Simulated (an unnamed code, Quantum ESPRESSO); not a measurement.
# Gate doping of 1T-TiS2, 1 layer, part 2 of 8

Aim: where the induced charge goes and how the bands change when 1T-TiS2, 1 layer is doped by a gate.

Quantum ESPRESSO 7.5; plane-wave DFT, PBE, GBRV ultrasoft pseudopotentials; geometry by the unnamed code with PAW datasets.

So far: Set-up; Geometry from the unnamed code.

### Step 3. Self-consistent run: neutral sheet, no gate

The neutral sheet is the reference for densities and bands.

Level of this step: plane-wave DFT, PBE, GBRV ultrasoft pseudopotentials (Quantum ESPRESSO 7.5).

g0.in reads:

```
&control
  prefix = 'g0'
  outdir = './out'
  pseudo_dir = './pseudo'
  calculation = 'scf'
  tprnfor = .true.
  tefield = .true.
  dipfield = .true.
/
&system
  ibrav = 0
  nat = 3
  ntyp = 2
  ecutwfc = 40
  ecutrho = 200
  occupations = 'smearing'
  smearing = 'fd'
  degauss = 0.004
  edir = 3
  emaxpos = 0.218948
  eopreg = 0.01
  eamp = 0.0
  nbnd = 18
/
&electrons
  conv_thr = 1e-07
  mixing_beta = 0.4
  electron_maxstep = 120
  mixing_mode = 'local-TF'
/
ATOMIC_SPECIES
  S   32.0600  s_pbe_v1.4.uspp.F.UPF
  Ti  47.8670  ti_pbe_v1.4.uspp.F.UPF
CELL_PARAMETERS angstrom
  3.41701853461572 0.00000000000000 0.00000000000000
  -1.70850926730786 2.95922485617949 -0.00000000000000
  0.00000000000000 -0.00000000000000 25.11388289230000
ATOMIC_POSITIONS crystal
  S   0.666666666667 0.333333333333 0.443488688667
  Ti  0.000000000000 -0.000000000000 0.500000041072
  S   0.333333333333 0.666666666667 0.556511270261
K_POINTS automatic
  12 12 1 0 0 0
```

On the command line:

```
> OMP_NUM_THREADS=1 mpirun -n 4 pw.x -nk 4 -in g0.in > g0.out
```

The program printed:

```text
Program PWSCF v.7.5 starts
[citation notice left out]

     Parallel version (MPI & OpenMP), running on       4 processor cores
     Number of MPI processes:                 4
     Threads/MPI process:                     1

     MPI processes distributed on     1 nodes
[...]
Current dimensions of program PWSCF are:
     Max number of different atomic species (ntypx) = 10
     Max number of k-points (npk) =  40000
     Max angular momentum in pseudopotentials (lmaxx) =  4
     Presently no symmetry can be used with electric field

     K-points division:     npool     =       4
     Subspace diagonalization in iterative solution of the eigenvalue problem:
     a serial algorithm will be used

     G-vector sticks info
     --------------------
     sticks:   dense  smooth     PW     G-vecs:    dense   smooth      PW
     Sum         583     451    151                82047    58385   11289

     Using Slab Decomposition

     bravais-lattice index     =            0
     lattice parameter (alat)  =       6.4572  a.u.
     unit-cell volume          =    1713.7038 (a.u.)^3
     number of atoms/cell      =            3
     number of atomic types    =            2
     number of electrons       =        24.00
     number of Kohn-Sham states=           18
     kinetic-energy cutoff     =      40.0000  Ry
     charge density cutoff     =     200.0000  Ry
     scf convergence threshold =      1.0E-07
     mixing beta               =       0.4000
     number of iterations used =            8  local-TF  mixing
     Exchange-correlation=  SLA  PW   PBX  PBC
                           (   1   4   3   4   0   0   0)

     celldm(1)=   6.457229  celldm(2)=   0.000000  celldm(3)=   0.000000
     celldm(4)=   0.000000  celldm(5)=   0.000000  celldm(6)=   0.000000

     crystal axes: (cart. coord. in units of alat)
               a(1) = (   1.000000   0.000000   0.000000 )
               a(2) = (  -0.500000   0.866025  -0.000000 )
               a(3) = (   0.000000  -0.000000   7.349648 )

     reciprocal axes: (cart. coord. in units 2 pi/alat)
               b(1) = (  1.000000  0.577350  0.000000 )
               b(2) = ( -0.000000  1.154701  0.000000 )
               b(3) = ( -0.000000  0.000000  0.136061 )

     PseudoPot. # 1 for S  read from file:
     ./pseudo/s_pbe_v1.4.uspp.F.UPF
     Pseudo is Ultrasoft + core correction, Zval =  6.0
     Generated by new atomic code, or converted to UPF format
     Using radial grid of  907 points,  6 beta functions with:
                l(1) =   0
                l(2) =   0
                l(3) =   1
                l(4) =   1
                l(5) =   2
                l(6) =   2
     Q(r) pseudized with  8 coefficients,  rinner =    1.300   1.300   1.300
                                                       1.300   1.300

     PseudoPot. # 2 for Ti read from file:
     ./pseudo/ti_pbe_v1.4.uspp.F.UPF
     Pseudo is Ultrasoft + core correction, Zval = 12.0
     Generated by new atomic code, or converted to UPF format
     Using radial grid of  851 points,  6 beta functions with:
                l(1) =   0
                l(2) =   0
                l(3) =   1
                l(4) =   1
                l(5) =   2
                l(6) =   2
     Q(r) pseudized with  6 coefficients,  rinner =    1.000   1.000   1.000
                                                       1.000   1.000

     atomic species   valence    mass     pseudopotential
     S                 6.00    32.06000     S ( 1.00)
     Ti               12.00    47.86700     Ti( 1.00)

     No symmetry found

   Cartesian axes

     site n.     atom                  positions (alat units)
         1        S      tau(   1) = (   0.5000000   0.2886751   3.2594857  )
         2        Ti     tau(   2) = (   0.0000000   0.0000000   3.6748242  )
         3        S      tau(   3) = (  -0.0000000   0.5773503   4.0901619  )

     number of k points=    74  Fermi-Dirac smearing, width (Ry)=  0.0040
                       cart. coord. in units 2pi/alat
        k(    1) = (   0.0000000   0.0000000   0.0000000), wk =   0.0138889
        k(    2) = (   0.0000000   0.0962250   0.0000000), wk =   0.0277778
        k(    3) = (   0.0000000   0.1924501   0.0000000), wk =   0.0277778
        k(    4) = (   0.0000000   0.2886751   0.0000000), wk =   0.0277778
        k(    5) = (   0.0000000   0.3849002   0.0000000), wk =   0.0277778
        k(    6) = (   0.0000000   0.4811252   0.0000000), wk =   0.0277778
        k(    7) = (   0.0000000  -0.5773503   0.0000000), wk =   0.0138889
        k(    8) = (   0.0833333   0.0481125   0.0000000), wk =   0.0277778
        k(    9) = (   0.0833333   0.1443376   0.0000000), wk =   0.0277778
        k(   10) = (   0.0833333   0.2405626   0.0000000), wk =   0.0277778
[...]
k(   74) = (  -0.5000000  -0.8660254   0.0000000), wk =   0.0138889

     Dense  grid:    82047 G-vectors     FFT dimensions: (  30,  30, 216)

     Smooth grid:    58385 G-vectors     FFT dimensions: (  25,  25, 192)

     Initial potential from superposition of free atoms

     starting charge      22.9999, renormalised to      24.0000

     negative rho (up, down):  5.336E-03 0.000E+00

     Adding external electric field

     Computed dipole along edir(3) :
        Dipole                0.0000 Ry au,          0.0000 Debye
        Dipole field          0.0000 Ry au,

        Potential amp.       -0.0000 Ry
        Total length         46.9838 bohr

     Starting wfcs are   18 randomized atomic wfcs

     Self-consistent Calculation

     iteration #  1     ecut=    40.00 Ry     beta= 0.40
     Davidson diagonalization with overlap
     ethr =  1.00E-02,  avg # of iterations =  4.9

     Threshold (ethr) on eigenvalues was too large:
     Diagonalizing with lowered threshold

     Davidson diagonalization with overlap
     ethr =  6.85E-04,  avg # of iterations =  2.0

     negative rho (up, down):  3.923E-03 0.000E+00

     Adding external electric field

     Computed dipole along edir(3) :
        Dipole               -0.0323 Ry au,         -0.0822 Debye
        Dipole field         -0.0002 Ry au,

        Potential amp.        0.0223 Ry
        Total length         46.9838 bohr

     total energy              =    -167.76374337 Ry
[...]
total energy              =    -167.73444918 Ry
     estimated scf accuracy    <       0.00209480 Ry

     iteration #  9     ecut=    40.00 Ry     beta= 0.40
[...]
negative rho (up, down):  2.432E-03 0.000E+00

[...]
Dipole               -0.1552 Ry au,         -0.3945 Debye
[...]
total energy              =    -167.73412177 Ry
     estimated scf accuracy    <       0.00169464 Ry

     iteration # 10     ecut=    40.00 Ry     beta= 0.40
[...]
negative rho (up, down):  4.989E-03 0.000E+00

[...]
Dipole               -0.0741 Ry au,         -0.1883 Debye
[...]
total energy              =    -167.73362836 Ry
     estimated scf accuracy    <       0.00109552 Ry

     iteration # 11     ecut=    40.00 Ry     beta= 0.40
[...]
negative rho (up, down):  5.591E-03 0.000E+00

[...]
Dipole               -0.0346 Ry au,         -0.0881 Debye
[...]
total energy              =    -167.73361869 Ry
     estimated scf accuracy    <       0.00029475 Ry

     iteration # 12     ecut=    40.00 Ry     beta= 0.40
[...]
negative rho (up, down):  5.920E-03 0.000E+00

[...]
Dipole               -0.0198 Ry au,         -0.0505 Debye
[...]
total energy              =    -167.73358182 Ry
     estimated scf accuracy    <       0.00032294 Ry

     iteration # 13     ecut=    40.00 Ry     beta= 0.40
[...]
negative rho (up, down):  5.925E-03 0.000E+00

[...]
Dipole               -0.0146 Ry au,         -0.0371 Debye
[...]
total energy              =    -167.73361505 Ry
     estimated scf accuracy    <       0.00004475 Ry

     iteration # 14     ecut=    40.00 Ry     beta= 0.40
[...]
negative rho (up, down):  5.699E-03 0.000E+00

[...]
Dipole               -0.0050 Ry au,         -0.0127 Debye
[...]
total energy              =    -167.73359494 Ry
     estimated scf accuracy    <       0.00003322 Ry

     iteration # 15     ecut=    40.00 Ry     beta= 0.40
[...]
negative rho (up, down):  5.511E-03 0.000E+00

[...]
Dipole               -0.0040 Ry au,         -0.0102 Debye
[...]
total energy              =    -167.73359329 Ry
     estimated scf accuracy    <       0.00000821 Ry

     iteration # 16     ecut=    40.00 Ry     beta= 0.40
[...]
negative rho (up, down):  5.272E-03 0.000E+00

[...]
Dipole               -0.0010 Ry au,         -0.0025 Debye
[...]
total energy              =    -167.73359276 Ry
     estimated scf accuracy    <       0.00000397 Ry

     iteration # 17     ecut=    40.00 Ry     beta= 0.40
[...]
negative rho (up, down):  5.295E-03 0.000E+00

[...]
Dipole               -0.0002 Ry au,         -0.0005 Debye
[...]
total energy              =    -167.73359258 Ry
     estimated scf accuracy    <       0.00000080 Ry

     iteration # 18     ecut=    40.00 Ry     beta= 0.40
[...]
negative rho (up, down):  5.328E-03 0.000E+00

[...]
Dipole               -0.0001 Ry au,         -0.0002 Debye
[...]
total energy              =    -167.73359256 Ry
     estimated scf accuracy    <       0.00000013 Ry

     iteration # 19     ecut=    40.00 Ry     beta= 0.40
[...]
negative rho (up, down):  5.344E-03 0.000E+00

[...]
Dipole               -0.0007 Ry au,         -0.0017 Debye
[...]
End of self-consistent calculation

          k = 0.0000 0.0000 0.0000 (  7427 PWs)   bands (ev):

   -60.4291 -36.6567 -36.6064 -36.6064 -16.2426 -15.0218  -7.2801  -5.4884
    -5.4884  -4.1199  -2.7183  -2.7183  -2.2804  -2.2804  -1.6346   0.8829
     0.8829   2.1860

          k = 0.0000 0.0962 0.0000 (  7383 PWs)   bands (ev):

   -60.4283 -36.6550 -36.6149 -36.6084 -16.1628 -14.9966  -7.1886  -5.7370
    -5.4596  -3.9171  -3.4090  -3.1099  -2.1112  -1.9043  -1.4788   0.5894
     0.8154   2.3171

          k = 0.0000 0.1925 0.0000 (  7341 PWs)   bands (ev):

   -60.4262 -36.6506 -36.6380 -36.6136 -15.9349 -14.9266  -6.9300  -6.1873
    -5.3920  -4.5171  -3.6714  -3.5886  -2.1683  -1.4891  -1.2091   0.1695
     0.6958   2.6843

          k = 0.0000 0.2887 0.0000 (  7355 PWs)   bands (ev):

   -60.4233 -36.6696 -36.6442 -36.6208 -15.5953 -14.8279  -6.6677  -6.5087
    -5.5972  -5.3389  -3.9329  -3.7569  -2.3386  -1.2678  -1.0213   0.1740
     0.6636   3.2508

          k = 0.0000 0.3849 0.0000 (  7341 PWs)   bands (ev):

   -60.4204 -36.7008 -36.6380 -36.6280 -15.2140 -14.7236  -7.0971  -6.5547
    -5.9146  -5.3531  -4.1551  -4.0944  -2.4963  -1.2232  -0.9198   0.5940
     0.7364   3.6305

          k = 0.0000 0.4811 0.0000 (  7308 PWs)   bands (ev):

   -60.4183 -36.7235 -36.6334 -36.6332 -14.9050 -14.6354  -7.6644  -6.7271
    -5.6269  -5.4101  -4.5270  -4.1253  -2.6032  -1.2440  -0.8798   0.8240
     1.0594   3.5037

[...]
the Fermi energy is    -2.7322 ev

!    total energy              =    -167.73359254 Ry
     estimated scf accuracy    <       0.00000006 Ry
     smearing contrib. (-TS)   =      -0.00028813 Ry
     internal energy E=F+TS    =    -167.73330441 Ry

     The total energy is F=E-TS. E is the sum of the following terms:
     one-electron contribution =   -1181.98138404 Ry
     hartree contribution      =     589.72497456 Ry
     xc contribution           =     -34.88153078 Ry
     ewald contribution        =     459.40463584 Ry
     electric field correction =       0.00000000 Ry

     convergence has been achieved in  19 iterations

     negative rho (up, down):  5.344E-03 0.000E+00

     Forces acting on atoms (cartesian axes, Ry/au):

     atom    1 type  1   force =    -0.00000001    0.00000006    0.00027399
     atom    2 type  2   force =    -0.00000023   -0.00000006   -0.00005381
     atom    3 type  1   force =     0.00000024   -0.00000000   -0.00022018

     Total force =     0.000356     Total SCF correction =     0.000935
     SCF correction compared to forces is large: reduce conv_thr to get better values

[...]
=------------------------------------------------------------------------------=
   JOB DONE.
=------------------------------------------------------------------------------=
[key lines of the parts left out:]
Dipole field         -0.0000 Ry au,
```

This step gave:

| Quantity | Value |
| --- | --- |
| free energy | -2282.1318 eV |
| energy at zero smearing | -2282.1298 eV |
| Fermi energy | -2.732 eV |
| dipole along the normal | -3.54e-4 e·Å |
| valence top, on the run's zero | -2.718 eV |
| conduction bottom, on the run's zero | -2.646 eV |
| gap by band count | 0.07193 eV |

The run needed 19 iterations to bring the estimated error under 1e-07 Ry.

### Step 4. Density by pp.x

The density shows how far the electrons spill into the vacuum.

g0.rho.in reads:

```
&inputpp
  prefix = 'g0'
  outdir = './out'
  filplot = 'g0.rho.dat'
  plot_num = 0
/
```

On the command line:

```
> OMP_NUM_THREADS=1 mpirun -n 4 pp.x -in g0.rho.in > g0.rho.out
```

The program printed:

```text
[banner, memory and clock lines left out]
Program POST-PROC v.7.5 starts

          URL

     ./out/g0.save/

     IMPORTANT: XC functional enforced from input :
     Exchange-correlation= PBE
                           (   1   4   3   4   0   0   0)
     Any further DFT definition will be discarded
     Please, verify this is what you really want

     negative rho (up, down):  5.344E-03 0.000E+00

     Adding external electric field

     Computed dipole along edir(3) :
        Dipole               -0.0007 Ry au,         -0.0017 Debye
        Dipole field         -0.0000 Ry au,

        Potential amp.        0.0005 Ry
        Total length         46.9838 bohr

     Calling punch_plot, plot_num =   0
     Writing data to file  g0.rho.dat
     Message from routine chdens:
     namelist plot not found or invalid, exiting
```

Numbers from this step:

```
electrons by integration : 24.00 e
```

Mean over planes. The valence density, planar mean by z:

z (Å), valence density, planar mean (e/Å³) and a bar:
```
        7       0.00 
        8       0.00 
        9       0.00 
       10       0.07 ###
       11       0.38 ################
       12       0.55 #######################
       13       0.71 ##############################
       14       0.40 #################
       15       0.10 ####
       16       0.00 
       17       0.00 
       18       0.00
```

Valence density in the ca plane at fractional y = 0.333, with atoms of S within 0.2 Å of it. It is the smooth field of the valence electrons, not physical close to the nuclei.

Ten even steps from '0' (0.0 e/Å³) to '9' (1.0 e/Å³), each cell a mean:
```
00000000000000000025775321111100000000000000
00000000000000000159999421000000000000000000
00000000000000000279879521000000000000000000
00000000000000000269889521000000000000000000
00000000000000000137997321111100000000000000
00000000000000000012443222233210000000000000
00000000000000000001111223445320000000000000
00000000000000000000111234455421000000000000
00000000000000000001222222334310000000000000
```
Columns run along c (16.0 Å, from fractional 0.15 to 0.79 of the cell), rows up along a (3.4 Å). Atoms in or near the plane, at fractional coordinates: S at (0.44, 0.67).

### Step 5. Electrostatic potential

The neutral sheet's potential is written as the reference.

g0.pot.in reads:

```
&inputpp
  prefix = 'g0'
  outdir = './out'
  filplot = 'g0.pot.dat'
  plot_num = 11
/
```

On the command line:

```
> OMP_NUM_THREADS=1 mpirun -n 4 pp.x -in g0.pot.in > g0.pot.out
```

[end of part 2 of 8]

[Logs are printed without paths, hosts, clocks, repeated set-up lines and the standing remarks that a program may print on its own settings, such as how far it seeks lower states.]

[Hosts, paths, dates, database ids (printed as entryN), source tags and the programs' standing remarks are cut or masked in the printed files.]

[Maps of the electrostatic potential energy from the unnamed code leave out the sawtooth potential of an applied field or a dipole correction, so their vacuum need not be flat; planar profiles and work functions include it.]
